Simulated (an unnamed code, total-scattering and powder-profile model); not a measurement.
# The PDF of Sc3VN

Space group Pm-3m (no. 221), a = 4.3942 Å.

| site | atom | x | y | z |
| --- | --- | --- | --- | --- |
| 1a | V | 0 | 0 | 0 |
| 3c | Sc | 1/2 | 1/2 | 0 |
| 1b | N | 1/2 | 1/2 | 1/2 |

The structure is made up (other elements in a known structure type) and was relaxed with DFT (PBEsol) in that symmetry; it need not be stable.

G(r) = 4πr[ρ(r) − ρ₀] is calculated in real space: each pair gives a Gaussian of variance (Ui + Uj)(1 − δ₂/r² + Qbroad²r²) and weight bi bj/⟨b⟩², damped by exp(−(Qdamp r)²/2) and cut at Qmax. Settings: neutron weights, Uiso V 0.0117, Sc 0.0111, N 0.0137 Å², Qmax 25 Å⁻¹, Qdamp 0.017 Å⁻¹, Qbroad 0.017 Å⁻¹, δ₂ 0 Å², r up to 20.0 Å.

Q: Where are the maxima of G(r), and which pairs make the first ones?

| maximum (Å) | G (Å⁻²) | heaviest pairs near it |
| --- | --- | --- |
| 2.19 | 2.2 | Sc–N 2.197 Å, 2 per Sc on average |
| 3.10 | 4.9 | Sc–Sc 3.107 Å, 8 per Sc on average |

Weights bi bj/⟨b⟩² an atom pair: V–V 0.00, V–Sc -0.06, V–N -0.04, Sc–Sc 1.80, Sc–N 1.37, N–N 1.04.

Pairs of V with the other elements have negative weight and lower G where they fall.

Maxima of clear prominence from the shortest distance on, r in Å (G in Å⁻²): 2.19 (2.2), 3.10 (4.9), 4.39 (1.4), 4.91 (3.2), 5.37 (4.4), 6.24 (2.3), 6.59 (2.1), 8.20 (5.5), 9.18 (3.3), 9.92 (3.8), 11.16 (5.3), 11.93 (3.7), 12.72 (1.1), 13.50 (2.1), 14.07 (5.1), 14.74 (2.1), 15.50 (2.3), 16.10 (5.3), 17.27 (1.7), 17.84 (4.0), 18.17 (3.9), 18.85 (3.2), 19.80 (-0.7).

r (Å), G (Å⁻²) and a bar:
```
     0.90      -0.67 ##############
     1.10      -0.81 #############
     1.20      -0.89 #############
     1.40      -1.04 #############
     1.50      -1.11 ############
     1.70      -1.23 ############
     1.80      -1.17 ############
     2.00       0.25 ################
     2.20       2.15 #####################
     2.30       1.35 ###################
     2.50      -1.25 ############
     2.60      -1.76 ###########
     2.80      -1.21 ############
     3.00       3.33 ########################
     3.10       4.88 ############################
     3.30       0.67 #################
     3.40      -1.47 ###########
     3.60      -2.67 ########
     3.70      -2.80 ########
     3.90      -2.93 ########
     4.10      -2.34 #########
     4.20      -1.08 #############
     4.40       1.38 ###################
     4.50       0.51 #################
     4.70      -0.15 ###############
     4.80       1.81 ####################
     5.00       2.41 ######################
     5.20       1.40 ###################
     5.30       3.53 #########################
     5.50       1.98 #####################
     5.60      -1.28 ############
     5.80      -3.95 #####
     6.00      -2.01 ##########
     6.10       0.44 #################
     6.30       2.04 #####################
     6.40       1.38 ###################
     6.60       2.06 #####################
     6.70       1.66 ####################
     6.90       1.89 ####################
     7.10      -1.45 ############
     7.20      -3.77 #####
     7.40      -4.11 ####
     7.50      -2.75 ########
     7.70      -1.12 ############
     7.90      -0.03 ###############
     8.00       1.56 ####################
     8.20       5.46 ##############################
     8.30       3.46 #########################
     8.50      -3.92 #####
     8.60      -4.68 ###
     8.80      -2.24 #########
     9.00       1.71 ####################
     9.10       2.95 #######################
     9.30       2.44 ######################
     9.40       0.11 ################
     9.60      -3.00 #######
     9.70      -0.65 ##############
     9.90       3.72 #########################
    10.10       2.23 #####################
    10.20       0.86 ##################
    10.40      -2.91 ########
    10.50      -3.92 #####
    10.70      -0.14 ###############
    10.90       1.74 ####################
    11.00       2.59 ######################
    11.20       5.00 #############################
    11.30       1.70 ####################
    11.50      -5.76 
    11.60      -5.12 ##
    11.80       1.57 ####################
```

Measured cost: 10 s on 4 threads of Arm Neoverse V1, shared host (unnamed code, cell relaxation, PBEsol, spin-polarised, Sc3VN, 5 atoms, k-mesh 6×6×6, cutoff 420 eV).

[Logs are printed without paths, hosts, clocks, repeated set-up lines and the standing remarks that a program may print on its own settings, such as how far it seeks lower states.]

[A formula made up here can match a known compound.]
